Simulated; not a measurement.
# SnSe2/SnSe2 (1T bilayer): band gap by G0W0 on PBE

Aim: the quasiparticle gap of SnSe2/SnSe2 (1T bilayer), starting from PBE.

Method: PBE, then G0W0 on it, plane waves, PAW.

This is a report of a sequence of runs, with most program output left out.

In doubt: masses and optical values from hybrid runs of this build are listed as unsure (in some of the runs), which bears on the screening that GW takes from such a start.

## 1. The starting structure

The cell holds 6 atoms: 2 Sn and 4 Se. Its edges and angles: a = 3.870 Å, b = 3.870 Å, c = 46.000 Å, α = 90.0°, β = 90.0°, γ = 120.0°. Regions: layer 1 (SnSe2), 3 atoms (1 Sn and 2 Se); layer 2 (SnSe2), 3 atoms (1 Sn and 2 Se). Vacuum lies along c.

The start is a generated structure, not a measured one. At the settings of the band run the largest force is still 0.09 eV/Å. The Coulomb interaction is cut off across the vacuum.

## 2. Relaxing the structure

The structure is relaxed first.

This step: DFT, PBE-D3(BJ), plane waves, PAW; PAW set soft_1.

input.yaml

```yaml
crystal:
  lattice:
    - [3.87, 0.0, 0.0]
    - [-1.935, 3.3515183126, 0.0]
    - [0.0, 0.0, 46.0]
  atoms:
    - { symbol: Sn, position: [0.0, 0.0, 0.4319565218] }
    - { symbol: Se, position: [0.3333333333, 0.6666666667, 0.4663043478] }
    - { symbol: Se, position: [0.6666666667, 0.3333333333, 0.3976086956] }
    - { symbol: Sn, position: [0.3333333333, 0.6666666667, 0.5680434782] }
    - { symbol: Se, position: [0.6666666667, 0.3333333333, 0.6023913044] }
    - { symbol: Se, position: [0.0, 0.0, 0.5336956522] }
  periodic: [true, true, false]
kpoints:
  mp_grid: { grid: [6, 6, 1] }
hamiltonian:
  xc: pbe
  dispersion: d3bj
  pseudopotentials: { kind: paw, paw: { folder: soft_1 } }
scf:
  occupations: { method: fermi_dirac, width: 0.02 }
relax:
  f_tol: 0.01
  max_steps: 100
  cell: {}
output:
  write_density: true
  write_potential: true
  elf: true
  volumetric_format: npy
```

Launch:

```sh
> dft run input.yaml --threads 4 --pin off --max-ram 17510MiB --backend cpu --events-out ev --progress --plain --runs-dir out
```

It took 13 s on 4 threads of AMD EPYC 9R14 (Zen 4), shared host; peak memory 1.3 GiB.

The steps of the relaxation:

| step | energy less that of the first step (eV) | largest force component (eV/Å) | volume (Å³) |
| --- | --- | --- | --- |
| 1 | 0.0000 | 0.0412 | 596.64 |
| 2 | 0.0133 | 0.3144 | 579.20 |
| 3 | -0.0136 | 0.0054 | 585.70 |
| 4 | -0.0137 | 0.0002 | 584.73 |
| 5* | -0.0135 | 0.0002 | 584.73 |

Relaxation steps marked * repeat the geometry before them on a plane-wave basis chosen anew for their cell, so energy and pressure can jump there. Relaxation step 2 was tried and not accepted.

Forces are held to the 12 operations that the run works with; a distortion that breaks them can't arise in this run.

| cell as run | before | after | change |
| --- | --- | --- | --- |
| a (Å) | 3.870 | 3.831 | -1.0 % |
| b (Å) | 3.870 | 3.831 | -1.0 % |

The atoms that moved most (Å, along periodic axes as changes of fractional coordinates times the final cell, across vacuum about the mean position):

| atom | dx | dy | dz | length |
| --- | --- | --- | --- | --- |
| Se2 | 0.000 | 0.000 | 0.034 | 0.034 |
| Se6 | 0.000 | 0.000 | -0.034 | 0.034 |
| Sn4 | 0.000 | 0.000 | -0.020 | 0.020 |
| Sn1 | 0.000 | 0.000 | 0.020 | 0.020 |

Final coordinates:

```cif
data_structure
_symmetry_space_group_name_H-M 'P 1'
_symmetry_Int_Tables_number 1
_cell_length_a 3.8312
_cell_length_b 3.8312
_cell_length_c 46.0000
_cell_angle_alpha 90.000
_cell_angle_beta 90.000
_cell_angle_gamma 120.000
_cell_volume 584.73
loop_
_atom_site_label
_atom_site_type_symbol
_atom_site_fract_x
_atom_site_fract_y
_atom_site_fract_z
_atom_site_occupancy
Sn1 Sn 0.00000 0.00000 0.43238 1
Se2 Se 0.33333 0.66667 0.46704 1
Se3 Se 0.66667 0.33333 0.39770 1
Sn4 Sn 0.33333 0.66667 0.56762 1
Se5 Se 0.66667 0.33333 0.60230 1
Se6 Se 0.00000 0.00000 0.53296 1
```

## 3. The PBE band structure

Levels along a band path and on the mesh show where this functional puts the band edges.

This step: DFT, PBE, plane waves, PAW; PAW set soft_1.

The cell differs from the one that the last finished run ended in (c 46.000 → 42.000 Å).

input.yaml

```yaml
crystal:
  lattice:
    - [3.831197369, 0.0, 0.0]
    - [-1.9155986845, 3.3179142485, 0.0]
    - [0.0, 0.0, 42.0]
  atoms:
    - { symbol: Sn, position: [0.0, 0.0, 0.4259451753] }
    - { symbol: Se, position: [0.3333333333, 0.6666666667, 0.4639035979] }
    - { symbol: Se, position: [0.6666666667, 0.3333333333, 0.3879572169] }
    - { symbol: Sn, position: [0.3333333333, 0.6666666667, 0.5740548247] }
    - { symbol: Se, position: [0.6666666667, 0.3333333333, 0.6120427831] }
    - { symbol: Se, position: [0.0, 0.0, 0.5360964021] }
  periodic: [true, true, false]
kpoints:
  mp_grid: { grid: [6, 6, 1] }
  band_path:
    path:
      - [0, 0, 0]
      - [0.5, 0, 0]
      - [0.3333333333333, 0.3333333333333, 0]
      - [0, 0, 0]
    npoints: 10
hamiltonian:
  xc: pbe
  pseudopotentials: { kind: paw, paw: { folder: soft_1 } }
scf:
  occupations: { method: fermi_dirac, width: 0.02 }
  n_extra_bands: 6
output:
  eigenvalues: true
  forces: true
  stress: true
  write_density: true
  write_potential: true
  elf: true
  volumetric_format: npy
```

Elapsed: 5.7 s, on 4 threads; peak memory 1.3 GiB.

Numbers from this step:

| Quantity | Value |
| --- | --- |
| filled bands | 46 |
| gap | 0.4792 eV |
| valence top at | k = (0.150, 0.000, 0.000) |
| conduction bottom at | M |
| least direct gap | 0.7801 eV |
| cell height | 42 Å |
| thickness between outer atoms | 9.412 Å |
| ionisation potential (top face) | 5.940 eV |
| electron affinity (top face) | 5.461 eV |

Over mesh and path the gap is 0.479 eV, from k = (0.150, 0.000, 0.000) to k = (0.500, 0.000, 0.000). The least direct gap found is 0.780 eV, at k = (0.500, 0.000, 0.000).

Electronic bands along the path, in eV, zero at the top of the highest nominally filled band:

| point | band 43 | band 44 | band 45 | band 46 | band 47 | band 48 | band 49 | band 50 |
| --- | --- | --- | --- | --- | --- | --- | --- | --- |
| Γ | -0.17 | -0.17 | -0.10 | -0.10 | 1.29 | 2.10 | 3.07 | 3.10 |
| halfway | -1.21 | -0.42 | -0.25 | -0.08 | 1.67 | 1.88 | 3.90 | 4.33 |
| M | -1.14 | -0.51 | -0.45 | -0.30 | 0.48 | 0.97 | 3.91 | 4.05 |
| halfway | -1.16 | -1.07 | -0.75 | -0.49 | 1.27 | 1.75 | 4.76 | 4.82 |
| K | -1.08 | -0.98 | -0.98 | -0.78 | 1.80 | 1.80 | 4.72 | 5.16 |
| halfway | -1.13 | -0.82 | -0.80 | -0.16 | 1.97 | 2.25 | 4.51 | 4.76 |
| Γ | -0.17 | -0.17 | -0.10 | -0.10 | 1.29 | 2.10 | 3.07 | 3.10 |

ELF in the ca plane at fractional y = 0.000, with atoms of Sn and Se within 0.2 Å of it. It is the smooth field of the valence electrons, not physical close to the nuclei.

Ten even steps from '0' (0.00) to '9' (0.85), each cell a mean:
```
00000000000000000000122000122100169962587410
00000000000000000012333212333210048998886311
00000000000000001345654333356542015888875323
00000000000000024678775322467875101345543234
00000000000000135788875312478887300001222235
00000000000000125788875322478886200122332235
00000000000000013567765323467764103677754234
00000000000000001123443322344421027999986322
00000000000000000001232101232100059985787310
00000000000000000000122000122100179941377410
```
Columns run along c (16.0 Å, from fractional 0.22 to 0.60 of the cell), rows up along a (3.8 Å). Atoms in or near the plane, at fractional coordinates: Sn at (0.43, 0.00), Se at (0.54, 0.00).

Electrostatic potential energy in the ca plane at fractional y = 0.000, with atoms of Sn and Se within 0.2 Å of it. With pseudopotentials it is smooth inside the atoms' cores, unlike the true potential.

Ten even steps from '0' (-26 eV) to '9' (0 eV), each cell a mean:
```
99999999999999999999850286027899996169516889
99999999999999999999873000158899998411047888
99999999999999999998886423678899999865677778
99999999999999999988778777887789999988876667
99999999999999999987678888876678999999876456
99999999999999999987778888877788999998876556
99999999999999999998887666778889999887777667
99999999999999999999875100368899998631367888
99999999999999999999861031047899997225227888
99999999999999999999850498027899995189716899
```
Columns run along c (16.0 Å, from fractional 0.22 to 0.60 of the cell; values clipped at the 3rd and 97th percentile), rows up along a (3.8 Å). Atoms in or near the plane, at fractional coordinates: Sn at (0.43, 0.00), Se at (0.54, 0.00).

## 4. The quasiparticle correction

G0W0 replaces the xc potential by a self-energy built once from the orbitals of the start. Levels are corrected in the window of bands that the input names, at points of the mesh.

This step: G0W0 on PBE, plane waves, PAW; PAW set soft_1.

input.yaml, the sections that differ from step 3:

```yaml
kpoints:
  mp_grid: { grid: [6, 6, 1] }
scf:
  occupations: { method: fixed }
  convergence: { dr2_threshold: 1.0e-10 }
gw:
  n_empty_bands: 787
  ecut_chi: 75.0
  qp_bands: [v2, c2]
  qp_kpoints: band_edges
  screening: { model: contour_deformation }
# crystal, hamiltonian: as in step 3
# output: removed
```

Elapsed: 11 min, on 4 threads; peak memory 7.6 GiB; 42 min of CPU time.

This step gave:

- bands summed: 833
- plane waves in the screening matrix: 797
- q-points in the mesh: 36
- G0W0 gap over the corrected points: 1.198 eV
- k of the valence top: 0, 0.1667, 0
- k of the conduction bottom: 0, -0.5, 0
- starting gap on the mesh: 0.4850 eV
- Z at the valence top: 0.7196
- Z at the conduction bottom: 0.7475
- least direct G0W0 gap over the corrected points: 1.519 eV

Over all 7 irreducible mesh points the G0W0 gap is 1.198 eV, from k = (0.000, 0.167, 0.000) to k = (0.000, -0.500, 0.000). The PBE gap of this run on the mesh is 0.485 eV. The two states that bound the G0W0 gap lie that far apart at the start, so the correction of the gap is 1.198 − 0.485 = +0.713 eV.

Labels follow the order of the start: v1 is the top filled band, c1 the lowest empty one; levels that stay degenerate share a row, the window can cut a multiplet, doubted levels are not marked in this list, bands outside the window were not corrected, and the list may be a part of the corrected levels. The levels before and after the correction (eV, zero at the valence-band top of each column):

|  | conduction bottom | valence top |
| --- | --- | --- |
| Kohn-Sham | 0.49 | 0.00 |
| G0W0 | 1.20 | 0.00 |

|  | level | occupation | energy (eV) |
| --- | --- | --- | --- |
| Kohn-Sham | (0 0.167 0) v2 | 2 | -0.137 |
| Kohn-Sham | (0 0.167 0) v1 | 2 | 0.000 |
| Kohn-Sham | (0 0.167 0) c1 | 0 | 2.165 |
| Kohn-Sham | (0 0.167 0) c2 | 0 | 2.236 |
| Kohn-Sham | (0 -0.5 0) v2 | 2 | -0.443 |
| Kohn-Sham | (0 -0.5 0) v1 | 2 | -0.295 |
| Kohn-Sham | (0 -0.5 0) c1 | 0 | 0.485 |
| Kohn-Sham | (0 -0.5 0) c2 | 0 | 0.981 |
| G0W0 | (0 0.167 0) v2 | 2 | -0.148 |
| G0W0 | (0 0.167 0) v1 | 2 | 0.000 |
| G0W0 | (0 0.167 0) c1 | 0 | 3.026 |
| G0W0 | (0 0.167 0) c2 | 0 | 3.100 |
| G0W0 | (0 -0.5 0) v2 | 2 | -0.510 |
| G0W0 | (0 -0.5 0) v1 | 2 | -0.321 |
| G0W0 | (0 -0.5 0) c1 | 0 | 1.198 |
| G0W0 | (0 -0.5 0) c2 | 0 | 1.749 |

The parts of the quasiparticle energy for the two states that bound the G0W0 gap, in eV on the run's own scale (QP = start + Σx + Σc − Vxc, with Σc at the quasiparticle energy):

| edge | k | band | start | Σx | Σc | Vxc | Z | QP |
| --- | --- | --- | --- | --- | --- | --- | --- | --- |
| valence top | (0.000, 0.167, 0.000) | 46 | −5.946 | −17.516 | 1.585 | −15.541 | 0.720 | −6.336 |
| conduction bottom | (0.000, -0.500, 0.000) | 47 | −5.461 | −10.597 | −2.663 | −13.583 | 0.748 | −5.138 |

## 5. Spin-orbit coupling

This run has two-component orbitals with spin-orbit coupling.

This step: DFT, PBE with spin-orbit coupling, plane waves, PAW; PAW set soft_1.

Changes to input.yaml since step 4:

```diff
@@ -15,13 +15,21 @@
   mp_grid: { grid: [6, 6, 1] }
+  band_path:
+    path:
+      - [0.0, 0.0, 0.0]
+      - [0.5, 0.0, 0.0]
+      - [0.3333333333, 0.3333333333, 0.0]
+      - [0.15, 0.0, 0.0]
+    npoints: 1
 hamiltonian:
   xc: pbe
-  pseudopotentials: { kind: paw, paw: { folder: soft_1 } }
+  pseudopotentials: { kind: paw_fr, paw: { folder: soft_1 } }
 scf:
-  occupations: { method: fixed }
-  convergence: { dr2_threshold: 1.0e-10 }
-gw:
-  n_empty_bands: 787
-  ecut_chi: 75.0
-  qp_bands: [v2, c2]
-  qp_kpoints: band_edges
-  screening: { model: contour_deformation }
+  occupations: { method: fermi_dirac, width: 0.02 }
+  n_extra_bands: 12
+magnetization:
+  noncollinear: true
+  spin_orbit: true
+output:
+  eigenvalues: true
+  forces: true
+  stress: true
```

Elapsed: 26 s, on 4 threads; peak memory 3.3 GiB.

This step gave:

```yaml
gap: 0.4601 eV
valence_top_at: Γ
conduction_bottom_at: M
least_direct_gap: 0.7288 eV
cell_height: 42 Å
thickness_between_outer_atoms: 9.412 Å
ionisation_potential_top_face: 5.898 eV
electron_affinity_top_face: 5.438 eV
```

Over mesh and listed points the gap is 0.460 eV, from k = Γ to k = (0.500, 0.000, 0.000). The least direct gap found is 0.729 eV, at k = (0.500, 0.000, 0.000). PBE+SOC against PBE: 0.460 − 0.479 = −0.019 eV. Mesh, set of files and cutoff are the same, but the valence top lies at another k point, so this need not be the shift of one pair of states. The spin-orbit run sees mesh and listed points alone, so its gap is an upper bound: the coupling can move an edge off these points, and the change over the zone, its sign included where it is small, is not known.

## 6. Side by side

Each gap is the least one over the points named; times are wall times on shared hosts, not benchmarks. A G0W0 time includes the run's own self-consistent start. Runs with listed points see these and the mesh alone, so an edge that moves elsewhere is missed. Rows marked * are further runs, not shown as steps, whose inputs differ from the G0W0 step on the same start in the columns given; solver thresholds can differ too. Symmetry makes (0.500, 0.000, 0.000) and (0.000, -0.500, 0.000) one point.

| level | mesh | files, cutoff | bands summed, screening | points | gap (eV) | valence top | conduction bottom | least direct gap (eV) | time |
| --- | --- | --- | --- | --- | --- | --- | --- | --- | --- |
| PBE | 6×6×1 | soft_1 PAW, 420 eV | - | mesh and path | 0.479 | (0.150, 0.000, 0.000) | (0.500, 0.000, 0.000) | 0.780 | 5.7 s |
| PBE+SOC | 6×6×1 | soft_1 PAW, 420 eV | - | mesh and listed points | 0.460 | Γ | (0.500, 0.000, 0.000) | 0.729 | 26 s |
| G0W0@PBE* | 6×6×1 | soft_1 PAW, 420 eV | 364, 41 eV | all 7 irreducible mesh points | 1.162 | (0.000, 0.167, 0.000) | (0.000, -0.500, 0.000) | 1.502 | 95 s |
| G0W0@PBE | 6×6×1 | soft_1 PAW, 420 eV | 833, 75 eV | all 7 irreducible mesh points | 1.198 | (0.000, 0.167, 0.000) | (0.000, -0.500, 0.000) | 1.519 | 11 min |

## 7. What came out

```yaml
pbe_gap_over_mesh_and_path: 0.479 eV, from k = (0.150, 0.000, 0.000) to k = (0.500, 0.000, 0.000)
g0w0_pbe_gap_over_all_7_irreducible_mesh_points: 1.198 eV, from k = (0.000, 0.167, 0.000) to k = (0.000, -0.500, 0.000)
pbe_soc_gap_over_mesh_and_listed_points: 0.460 eV
gw_settings: 6×6×1 mesh, 787 empty bands, screening to 75 eV, PAW set soft_1 files
known_limits: finite bands, screening cutoff and k mesh; no spin-orbit coupling in G0W0
```

What this shows: Over all 7 irreducible mesh points the G0W0 gap is 1.198 eV, from k = (0.000, 0.167, 0.000) to k = (0.000, -0.500, 0.000). The PBE gap of this run on the mesh is 0.485 eV. The two states that bound the G0W0 gap lie that far apart at the start, so the correction of the gap is 1.198 − 0.485 = +0.713 eV. The valence state moves by −6.336 − (−5.946) = −0.390 eV and the conduction state by −5.138 − (−5.461) = +0.323 eV, on the run's own scale; with 364 bands the edge states move by −0.094 and +0.583 eV, so the split between the edges depends on the bands and cutoff. Over mesh and path, PBE puts the valence top at k = (0.150, 0.000, 0.000), where no G0W0 correction was computed. The G0W0 gap over the whole zone is therefore not known from this run; at its settings it can only be equal to or under the 1.198 eV found, and no correction is carried over from another point. For the start itself the gap is 0.479 eV over mesh and path and 0.485 eV on the mesh of the G0W0 run. From 364 bands and 41 eV to 833 bands and 75 eV the gap moves by 1.198 − 1.162 = +0.036 eV; bands and screening cutoff rise together, so their parts are not told apart. Two runs can't test a law of convergence, so the limit is not known. G0W0 on other starts in this series, not shown as steps and not all at these settings: 1.538 eV on HSE06 (6×6×1, soft_1 PAW, 411 bands, 45 eV). PBE+SOC against PBE: 0.460 − 0.479 = −0.019 eV. Mesh, set of files and cutoff are the same, but the valence top lies at another k point, so this need not be the shift of one pair of states. The spin-orbit run sees mesh and listed points alone, so its gap is an upper bound: the coupling can move an edge off these points, and the change over the zone, its sign included where it is small, is not known. What spin-orbit coupling does to the G0W0 levels was not computed, so no sum with the G0W0 gap is formed. The G0W0 runs are scalar-relativistic. No pair of G0W0 runs that differ in the mesh alone is shown (6×6×1 is a supercell whose nearest images lie 23 Å apart), so the error from the mesh is not known here. G0W0 is shown with one set of atomic data (soft_1 PAW), so the error from the files is not known here.

[Paths, hosts, dates, memory and timing lines, banners, echoed tables and standing remarks are left out of the program output.]

[Logs are printed without paths, hosts, clocks, repeated set-up lines and the standing remarks that a program may print on its own settings, such as how far it seeks lower states.]

[Runs of the session that timed out or met a known fault of the program may be left out.]

[Cells called generated may have been cut or substituted from an entry of the Crystallography Open Database or the Materials Project.]

[Hosts, paths, dates, database ids (printed as entryN), source tags and the programs' standing remarks are cut or masked in the printed files.]
